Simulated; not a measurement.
# Bands, cutoff and cost in G0W0 for ZnGaAsSe (zincblende [110] superlattice) (Pmn2_1)

Wanted: a G0W0 gap for ZnGaAsSe (zincblende [110] superlattice) (Pmn2_1) that is converged in bands and cutoff, or an estimate of the limit.

Calculated with an electronic-structure code; G0W0 on LDA, plane waves, PAW; PAW set soft_1.

The structure was built from a prototype and need not be the compound's stable phase.

### 1. The structure

Symmetry: Pmn2_1, No. 31, orthorhombic system. Conventional cell: a = 3.947 Å, b = 7.913 Å, c = 5.587 Å, α = 90.00°, β = 90.00°, γ = 90.00°. Zn has 1 As at 2.39 Å and 3 Se at 2.43 Å nearest. Nearest to Se lie 3 Zn at 2.43 Å and 1 Ga at 2.46 Å. Ga has 3 As at 2.41 Å and 1 Se at 2.46 Å nearest. As has 1 Zn at 2.39 Å and 3 Ga at 2.41 Å nearest. It derives from ZnSe. Farther neighbours and most contacts between anions are not listed.

The structure was relaxed with LDA. The runs that relaxed it are not among those shown.

### 2. 85 empty bands, screening to 36 eV

G0W0 replaces the xc potential by the self-energy, built once from these orbitals. Only a window of levels is corrected, while the sums run over the empty bands that the input names. This step takes PAW set soft_1 files.

input.yaml reads:

```yaml
crystal:
  lattice:
    - [3.9474902952, 0.0, 0.0]
    - [0.0, 5.5868517694, -4.51859e-05]
    - [0.0, -6.39026e-05, 7.9126619989]
  atoms:
    - { symbol: Zn, position: [0.0, 0.0023672266, 0.1195904143] }
    - { symbol: Se, position: [0.5, 0.2571568291, 0.1268947761] }
    - { symbol: Zn, position: [0.5, 0.502451276, 0.3810019421] }
    - { symbol: Se, position: [0.0, 0.7571750572, 0.3737341207] }
    - { symbol: Ga, position: [0.0, -0.0029357275, 0.6338802184] }
    - { symbol: As, position: [0.5, 0.243410186, 0.6207921976] }
    - { symbol: Ga, position: [0.5, 0.497005228, 0.8667685956] }
    - { symbol: As, position: [0.0, 0.7433699246, 0.87979328] }
kpoints:
  mp_grid: { grid: [4, 4, 2] }
hamiltonian:
  xc: lda
  pseudopotentials: { kind: paw, paw: { folder: soft_1 }, xc_functional: pbe }
scf:
  occupations: { method: fixed }
gw:
  n_empty_bands: 85
  ecut_chi: 36
  qp_bands: [v2, c2]
  qp_kpoints: band_edges
  screening: { model: contour_deformation }
```

On the command line:

```sh
$ dft run input.yaml --threads 4 --pin off --max-ram 17510MiB --backend cpu --events-out ev --progress --plain --runs-dir out
```

Numbers of over 12 decimals in the logs are rounded to 6 here.

The program printed:

```text
Engine: dft, aarch64-unknown-linux-gnu
Pseudopotentials: kind: paw
Pseudopotential: Zn, paw, valence charge 12, recommended cutoff 420 eV (normal), soft_1/Zn.paw
Pseudopotential: Se, paw, valence charge 16, recommended cutoff 420 eV (normal), soft_1/Se.paw
Pseudopotential: Ga, paw, valence charge 13, recommended cutoff 420 eV (normal), soft_1/Ga.paw
Pseudopotential: As, paw, valence charge 15, recommended cutoff 420 eV (normal), soft_1/As.paw
Functional definition: SPW92
  exchange = slater_x
  correlation = pw_c
Crystal: 8 atoms, lattice volume = 174.506 Å³
Basis set: ecut = 420 eV, 3409 PW (Γ)
Bands: 68, of which v1, the nominal top of the filled ones, is band 56 counted from 1 (55 counted from 0)
Symmetry: 2 space group operations
Space group: Pm (ITA 6), of the structure as read, at distance tolerance 5.6e-5 Å
k-points: 18 of 32 (time reversal used)
Non-local potential: Zn, projectors of the file, l = 0: 2, l = 1: 2, l = 2: 3, l = 3: 1
Non-local potential: Se, projectors of the file, l = 0: 2, l = 1: 2, l = 2: 3, l = 3: 1
Non-local potential: Ga, projectors of the file, l = 0: 2, l = 1: 2, l = 2: 3, l = 3: 1
Non-local potential: As, projectors of the file, l = 0: 2, l = 1: 2, l = 2: 3, l = 3: 1
PAW form: soft (Blöchl's): semilocal exchange-correlation on the pseudo side does not see the compensation charge
PAW frozen core: Zn, regenerated for the run's functional, and the local potential with it (the file was generated under x = pbe(κ = 0.804, μ = 0.219515), c = pbe(β = 0.066725))
PAW frozen core: Se, regenerated for the run's functional, and the local potential with it (the file was generated under x = pbe(κ = 0.804, μ = 0.219515), c = pbe(β = 0.066725))
PAW frozen core: Ga, regenerated for the run's functional, and the local potential with it (the file was generated under x = pbe(κ = 0.804, μ = 0.219515), c = pbe(β = 0.066725))
PAW frozen core: As, regenerated for the run's functional, and the local potential with it (the file was generated under x = pbe(κ = 0.804, μ = 0.219515), c = pbe(β = 0.066725))
PAW one-centre angular grid: Zn, 590 points (default); XC on 64 Gauss nodes
PAW one-centre angular grid: Se, 590 points (default); XC on 64 Gauss nodes
PAW one-centre angular grid: Ga, 590 points (default); XC on 64 Gauss nodes
PAW one-centre angular grid: As, 590 points (default); XC on 64 Gauss nodes
Initial density: superposition of atomic densities (chi_scale 0.1, normalization cell, long waves kept (reshape's long-wave potential 0.28 eV rms))
Initial wavefunctions: pseudopotential atomic-orbital guess
Functional: x = slater, c = lda
SCF iter   1: F=—  HF=-34226.708982 eV  |F-HF|=—  |Δ(HF+E_count)|=         —  Δρ=5.40e-2  dr2=1.00e1  ethr=3.10e-3  ⟨swp⟩=4.0  Hψ=4157  notcnv=0  defer=174
preconditioner: auto → Resta (q_TF=auto, 2.534 Å⁻¹)  ε∞=4.1  [insulator: Δε(μ)=0.246 eV  Ē_g=13.516 eV  n_scr=52 (ndim 8)  ℏωp=23.9 eV  f_vac=0.013  ε∞_Penn≈4.1]
SCF iter   2: F=—  HF=-34224.466937 eV  |F-HF|=—  |Δ(HF+E_count)|=    2.24e0  Δρ=2.27e-2  dr2=1.22e0  ethr=3.10e-3  ⟨swp⟩=2.7  Hψ=1945  notcnv=0  defer=170
SCF iter   3: F=—  HF=-34224.061486 eV  |F-HF|=—  |Δ(HF+E_count)|=   4.05e-1  Δρ=1.21e-2  dr2=2.14e-1  ethr=1.09e-3  ⟨swp⟩=2.1  Hψ=2476  notcnv=0  defer=169
SCF iter   4: F=—  HF=-34223.988120 eV  |F-HF|=—  |Δ(HF+E_count)|=   7.34e-2  Δρ=5.31e-3  dr2=3.75e-2  ethr=1.91e-4  ⟨swp⟩=2.9  Hψ=1841  notcnv=0  defer=179
SCF iter   5: F=—  HF=-34223.980907 eV  |F-HF|=—  |Δ(HF+E_count)|=   7.21e-3  Δρ=1.55e-3  dr2=4.93e-3  ethr=3.35e-5  ⟨swp⟩=2.0  Hψ=1839  notcnv=0  defer=180
SCF iter   6: F=—  HF=-34223.980115 eV  |F-HF|=—  |Δ(HF+E_count)|=   7.93e-4  Δρ=7.27e-4  dr2=7.95e-4  ethr=4.40e-6  ⟨swp⟩=2.6  Hψ=2100  notcnv=0  defer=180
SCF iter   7: F=—  HF=-34223.980146 eV  |F-HF|=—  |Δ(HF+E_count)|=   3.13e-5  Δρ=3.49e-4  dr2=1.61e-4  ethr=7.10e-7  ⟨swp⟩=2.0  Hψ=1792  notcnv=0  defer=180
SCF iter   8: F=—  HF=-34223.980117 eV  |F-HF|=—  |Δ(HF+E_count)|=   2.93e-5  Δρ=1.20e-4  dr2=2.22e-5  ethr=1.43e-7  ⟨swp⟩=2.0  Hψ=1756  notcnv=0  defer=121
SCF iter   9: F=—  HF=-34223.980125 eV  |F-HF|=—  |Δ(HF+E_count)|=   8.76e-6  Δρ=2.36e-5  dr2=1.15e-6  ethr=1.99e-8  ⟨swp⟩=2.0  Hψ=1888  notcnv=0  defer=117
SCF iter  10: F=—  HF=-34223.980126 eV  |F-HF|=—  |Δ(HF+E_count)|=   2.28e-7  Δρ=1.19e-5  dr2=1.42e-7  ethr=1.02e-9  ⟨swp⟩=2.0  Hψ=1936  notcnv=0  defer=117
SCF iter  11: F=-34223.980125 eV  HF=-34223.980125 eV  |F-HF|=2.23e-8  |Δ(HF+E_count)|=   3.20e-8  Δρ=5.99e-6  dr2=4.04e-8  ethr=8.93e-11  ⟨swp⟩=10.9  Hψ=5586  notcnv=0
SCF 1 converged in 11 iterations: F = -34223.980125 eV  dr2 = 4.04e-8
  greatest PAW one-centre occupation: 1.000 electrons in one spin orbital (limit 2), on the Se atom at site 3 (counted from 0), in its partial waves of l = 2
NSCF: frozen V_eff on 18 k-points
G₀W₀ screening: q 1/18
[... further progress lines ...]
SCF converged after 11 iterations
Free energy (F): -34223.980125 eV
Harris-Foulkes:  -34223.980125 eV  (|F-HF|=2.23e-8)
Internal energy: -34223.980125 eV  (E = F + TS)
E sigma→0 (E₀):  -34223.980125 eV
Fermi energy:    7.568811 eV
--- Per-component energies (eV) ---
  E_band       = -1415.255621
  E_kinetic    = 944.460144
  E_local      = -16800.307645  (includes V_loc(G=0)·N_el)
  E_nonlocal   = -19.208010
  E_hartree    = 8648.939524
[...]
bands read: the sum over 141 bands ends inside a degenerate multiplet in 3 slots, whose members it reads at an even weight; the widest, k=10: bands 141 to 142 (counted from 1) at 1/2 each
  gw.qp_kpoints: band_edges: 15 of 18 stored k-points solved, in 2 passes; an edge of the gap read off the rows below is read off those points alone
    valence top: of the k-points left out ik 9 came nearest to being solved in a further pass, in band 56 (counted from 1, as in the quasiparticle table): it holds the edge there only if its correction is more favourable than any solved in that band by at least 1.066 eV; those differ by 0.179 eV
    conduction bottom: of the k-points left out ik 13 came nearest to being solved in a further pass, in band 57 (counted from 1, as in the quasiparticle table): it holds the edge there only if its correction is more favourable than any solved in that band by at least 1.201 eV; those differ by 0.883 eV
  `?` marks the rows in doubt; gw_qp.tsv's column doubts and the gw_qp event give each row's grounds
    ik  band        ε_KS         Σx   Σc(E_QP)       V_xc       Z   E_QP_lin       E_QP  E_QP is
     0    55      7.4556   -19.2104     2.1586   -17.2578  0.7615     7.6603     7.6615  root
     0    56      7.5688   -18.5428     2.0268   -16.7877  0.7629     7.8384     7.8405  root
     0    57      8.3499   -11.0186    -3.1923   -15.6287  0.7764     9.7030     9.7678  root
     0    58      9.3652    -7.2244    -3.5599   -11.3222  0.7764     9.9194     9.9031  root
     1    55      6.9131   -20.4114     2.5421   -17.9614  0.7573     7.0049     7.0052  root
     1    56      7.5131   -17.7859     1.9577   -16.1456  0.7624     7.8277     7.8305  root
     1    57      9.7137    -7.9138    -3.6419   -12.2601  0.7706    10.4627    10.4181  root
     1    58      9.9710   -10.6235    -3.4457   -15.2901  0.7653    11.1952    11.1919  root ?
     2    55      6.9629   -18.1977     2.1773   -16.1970  0.7573     7.1384     7.1394  root
     2    56      7.0555   -17.3889     2.0460   -15.6074  0.7584     7.3180     7.3200  root
     2    57      9.3810    -8.0533    -3.4884   -12.2429  0.7734    10.1252    10.0821  root
     2    58      9.8049   -11.3088    -3.2678   -15.7952  0.7652    11.0264    11.0236  root ?
     3    55      6.9276   -17.9995     2.0361   -16.2087  0.7597     7.1711     7.1728  root
     3    56      7.1107   -17.2843     2.0249   -15.5475  0.7589     7.3965     7.3989  root
     3    57      9.4018   -10.0160    -3.4045   -14.5941  0.7711    10.5919    10.5754  root ?
     3    58      9.4890    -9.1559    -3.5223   -13.7174  0.7727    10.5729    10.5283  root ?
     4    55      6.6562   -17.7284     2.2104   -15.7076  0.7553     6.8447     6.8458  root
     4    56      6.6565   -17.7276     2.2104   -15.7069  0.7553     6.8451     6.8462  root
     4    57      8.9396    -9.4926    -3.3765   -13.8705  0.7745     9.9863     9.9411  root ?
     4    58      8.9403    -9.4916    -3.3766   -13.8697  0.7745     9.9869     9.9417  root ?
     5    55      6.4069   -16.5560     2.1950   -14.6080  0.7514     6.6520     6.6539  root
     5    56      6.4072   -16.5559     2.1948   -14.6079  0.7514     6.6521     6.6541  root
     5    57      9.8297   -10.2380    -3.4104   -14.6981  0.7672    10.9245    10.8794  root ?
     5    58      9.8306   -10.2372    -3.4106   -14.6976  0.7672    10.9255    10.8804  root ?
     6    55      6.3216   -17.6715     2.1831   -15.6457  0.7532     6.4781     6.4789  root
     6    56      7.2490   -18.7985     2.1982   -16.8074  0.7597     7.4548     7.4561  root
     6    57      9.9052    -8.0075    -3.6433   -12.3410  0.7712    10.6358    10.5954  root
     6    58      9.9770   -10.1791    -3.4985   -14.8276  0.7658    11.1543    11.1270  root ?
     7    55      6.0702   -17.7394     2.3986   -15.4438  0.7491     6.1728     6.1732  root
     7    56      6.1801   -16.8537     2.2130   -14.8186  0.7504     6.3569     6.3580  root
     7    57     10.0081    -8.2891    -3.5538   -12.6036  0.7721    10.8485    10.7688  root ?
     7    58     10.3472    -7.4699    -3.6543   -11.8803  0.7733    11.1779    11.1032  root ?
     8    55      6.8654   -18.4958     2.1502   -16.5473  0.7590     7.0659     7.0671  root
     8    56      6.9579   -18.3638     2.2485   -16.3007  0.7569     7.1423     7.1434  root
     8    57      9.3853    -9.4668    -3.4564   -13.9833  0.7726    10.4879    10.4454  root ?
     8    58      9.9301    -8.4570    -3.5878   -12.7820  0.7707    10.7268    10.6673  root
[...]
10    57     10.0665    -9.9655    -3.4932   -14.4749  0.7666    11.1308    11.0827  root ?
    10    58     10.0668    -9.9654    -3.4934   -14.4749  0.7666    11.1310    11.0828  root ?
[...]
11    57     10.5726    -9.3529    -3.6894   -14.0612  0.7649    11.6401    11.5915  root ?
    11    58     10.5731    -9.3517    -3.6895   -14.0599  0.7649    11.6405    11.5919  root ?
[...]
12    57      9.3713    -7.3633    -3.4658   -11.3644  0.7784     9.9225     9.9065  root
    12    58      9.3714    -7.3638    -3.4661   -11.3650  0.7784     9.9224     9.9065  root
    14    55      6.4434   -18.1026     2.4083   -15.8502  0.7515     6.5985     6.5993  root
    14    56      6.4435   -18.1032     2.4086   -15.8507  0.7515     6.5987     6.5996  root
    14    57      9.9371    -9.7933    -3.5208   -14.3290  0.7670    11.0000    10.9521  root ?
    14    58      9.9373    -9.7935    -3.5208   -14.3293  0.7670    11.0002    10.9523  root ?
    15    55      5.6714   -16.9264     2.4216   -14.6431  0.7440     5.8090     5.8097  root
    15    56      5.6716   -16.9250     2.4208   -14.6423  0.7440     5.8090     5.8097  root
    15    57     10.1566    -8.8175    -3.5629   -13.1398  0.7709    10.9942    10.9160  root ?
    15    58     10.1566    -8.8175    -3.5629   -13.1398  0.7709    10.9942    10.9160  root ?
    16    55      6.4518   -18.1177     2.3931   -15.8931  0.7522     6.6193     6.6203  root
    16    56      6.4521   -18.1179     2.3933   -15.8934  0.7522     6.6199     6.6209  root
    16    57      9.0873    -9.6439    -3.4242   -14.1275  0.7742    10.1886    10.1468  root ?
    16    58      9.0873    -9.6439    -3.4242   -14.1275  0.7742    10.1886    10.1468  root ?
```

Run time: 82 s. Hardware: 4 threads of Arm Neoverse V1, shared host; peak memory 1 GiB.

In the SCF lines HF is the Harris–Foulkes energy and dr2 the Hartree energy of the density residual, in eV; the loop may stop once dr2 is under the threshold and the program's other checks hold. Hψ counts applications of the Hamiltonian.

Numbers from this step:

* bands summed: 141
* RPA ε∞ on this mesh (eigenvalues): 19.66, 22.76, 27.97
* plane waves in the screening matrix: 77
* q-points in the mesh: 32
* G0W0 gap on the mesh: 1.927 eV
* k of the valence top: 0, 0, 0
* k of the conduction bottom: 0, 0, 0
* starting gap on the mesh: 0.7811 eV
* Z at the valence top: 0.7629
* Z at the conduction bottom: 0.7764
* least direct G0W0 gap on the computed points: 1.927 eV

The gap on the mesh goes from 0.78 eV to 1.93 eV, a correction of +1.15 eV. Between the two edge states, bare exchange in place of the xc potential would open the gap by 6.37 eV, and correlation takes back 5.22 eV.

### 3. 338 empty bands, screening to 90 eV

Another rung: the empty bands reach about as high as the screening cutoff, so the two stay in balance.

input.yaml: that of step 2 with these lines changed.

```diff
@@ -22,4 +22,4 @@
 gw:
-  n_empty_bands: 85
-  ecut_chi: 36
+  n_empty_bands: 338
+  ecut_chi: 90.0
   qp_bands: [v2, c2]
```

The program printed:

```text
[...]
Crystal: 8 atoms, lattice volume = 174.506 Å³
Basis set: ecut = 420 eV, 3409 PW (Γ)
Bands: 68, of which v1, the nominal top of the filled ones, is band 56 counted from 1 (55 counted from 0)
[... 1 set-up line as in the run before ...]
[...]
k-points: 18 of 32 (time reversal used)
[...]
SCF iter   1: F=—  HF=-34226.708982 eV  |F-HF|=—  |Δ(HF+E_count)|=         —  Δρ=5.40e-2  dr2=1.00e1  ethr=3.10e-3  ⟨swp⟩=4.0  Hψ=4157  notcnv=0  defer=174
[...]
SCF iter  11: F=-34223.980125 eV  HF=-34223.980125 eV  |F-HF|=2.23e-8  |Δ(HF+E_count)|=   3.20e-8  Δρ=5.99e-6  dr2=4.04e-8  ethr=8.93e-11  ⟨swp⟩=10.9  Hψ=5586  notcnv=0
SCF 1 converged in 11 iterations: F = -34223.980125 eV  dr2 = 4.04e-8
[...]
NSCF: frozen V_eff on 18 k-points
G₀W₀ screening: q 1/18
[... further progress lines ...]
SCF converged after 11 iterations
Free energy (F): -34223.980125 eV
[...]
Internal energy: -34223.980125 eV  (E = F + TS)
E sigma→0 (E₀):  -34223.980125 eV
Fermi energy:    7.568811 eV
[...]
--- Band table (eV; the first three rows and the last of 18) ---
  k-point 0: bands = [... 52 lower, 6.3539, 7.4360, 7.4556, 7.5688, 8.3499, 9.3652, 9.7341, 10.7752, ... 8 higher]
  k-point 1: bands = [... 52 lower, 6.0020, 6.4523, 6.9131, 7.5131, 9.7137, 9.9710, 10.3910, 10.4781, ... 8 higher]
  k-point 2: bands = [... 52 lower, 6.1630, 6.3967, 6.9629, 7.0555, 9.3810, 9.8049, 10.1249, 10.2360, ... 8 higher]
  k-point 17: bands = [... 52 lower, 5.4395, 5.4396, 5.8565, 5.8569, 10.7500, 10.7502, 11.4121, 11.4121, ... 8 higher]
[...]
0    55      7.4556   -19.2104     1.7099   -17.2578  0.7537     7.2107     7.2129  root
     0    56      7.5688   -18.5428     1.5349   -16.7877  0.7551     7.3469     7.3486  root
     0    57      8.3499   -11.0186    -3.8491   -15.6287  0.7713     9.1939     9.1110  root ?
     0    58      9.3652    -7.2244    -3.8115   -11.3222  0.7745     9.6549     9.6515  root
     1    55      6.9131   -20.4114     2.1434   -17.9614  0.7495     6.6026     6.6066  root
     1    56      7.5131   -17.7859     1.4336   -16.1456  0.7550     7.3049     7.3065  root
     1    57      9.7137    -7.9138    -3.9624   -12.2601  0.7677    10.1043    10.0975  root
     1    58      9.9710   -10.6235    -4.0089   -15.2901  0.7597    10.6618    10.6287  root
     3    55      6.9276   -17.9995     1.5644   -16.2087  0.7526     6.6993     6.7012  root
[...]
16    55      6.4518   -18.1177     1.9434   -15.8931  0.7460     6.1673     6.1705  root
    16    56      6.4521   -18.1179     1.9433   -15.8934  0.7460     6.1676     6.1709  root
    16    57      9.0873    -9.6439    -3.8671   -14.1275  0.7699     9.7290     9.7039  root
    16    58      9.0873    -9.6439    -3.8671   -14.1275  0.7699     9.7290     9.7039  root
```

The job ended after 8.3 min (4 threads; peak memory 2.7 GiB).

Numbers from this step:

```
bands summed                                 : 394
RPA ε∞ on this mesh (eigenvalues)            : 19.13, 22.09, 26.94
plane waves in the screening matrix          : 335
q-points in the mesh                         : 32
G0W0 gap on the mesh                         : 1.762 eV
k of the valence top                         : 0, 0, 0
k of the conduction bottom                   : 0, 0, 0
starting gap on the mesh                     : 0.7811 eV
Z at the valence top                         : 0.7551
Z at the conduction bottom                   : 0.7713
least direct G0W0 gap on the computed points : 1.762 eV
```

Against the run with 4×4×2 mesh, 85 empty bands, screening to 36 eV, PAW set soft_1 files, the gap moves by −0.16 eV.

### 4. Side by side

Times are wall times on 4 threads of Arm Neoverse V1, shared host, good to a factor of about two.

```
 mesh           files            frequency  bands summed  cutoff (eV)  start (eV)  G0W0 (eV)     time  host memory (GiB)
4×4×2  PAW set soft_1  contour deformation           141           36       0.781      1.927     82 s                1.0
4×4×2  PAW set soft_1  contour deformation           394           90       0.781      1.762  8.3 min                2.7
```

The parts of the quasiparticle energy at the two band edges (eV; QP = start + Σx + Σc − Vxc):

```
      run               edge  start      Σx     Σc     Vxc     Z    QP
141 bands        valence top   7.57  -18.54   2.03  -16.79  0.76  7.84
141 bands  conduction bottom   8.35  -11.02  -3.19  -15.63  0.78  9.77
394 bands        valence top   7.57  -18.54   1.53  -16.79  0.76  7.35
394 bands  conduction bottom   8.35  -11.02  -3.85  -15.63  0.77  9.11
```

### 5. Summary of results

| Quantity | Value |
| --- | --- |
| 141 bands, 36 eV | 1.927 eV |
| 394 bands, 90 eV | 1.762 eV |
| mesh and start | 4×4×2, LDA |

What this shows: From 141 to 394 bands the gap moves by −0.16 eV while the time grows 6.1-fold. Σc changes by −0.49 eV at the valence top and −0.66 eV at the conduction bottom, so the levels themselves move more than the gap between them. The 4×4×2 mesh is coarse for this cell (its supercell is 16 Å along the shortest edge). The RPA ε∞ on it, from the LDA start, is 19.13, 22.09 and 26.94; such meshes misread the long-range screening, most where the gap is narrow. The many-body steps are scalar-relativistic: spin-orbit coupling is not in them. The program marks a band-edge row as in doubt, so the gap is less sure than its digits.

[Paths, hosts, dates, memory and timing lines, banners, echoed tables and standing remarks are left out of the program output.]

[Logs are printed without paths, hosts, clocks, repeated set-up lines and the standing remarks that a program may print on its own settings, such as how far it seeks lower states.]

[Runs of the session that timed out or met a known fault of the program may be left out.]

[Cells called generated may have been cut or substituted from an entry of the Crystallography Open Database or the Materials Project.]

[Hosts, paths, dates, database ids (printed as entryN), source tags and the programs' standing remarks are cut or masked in the printed files.]
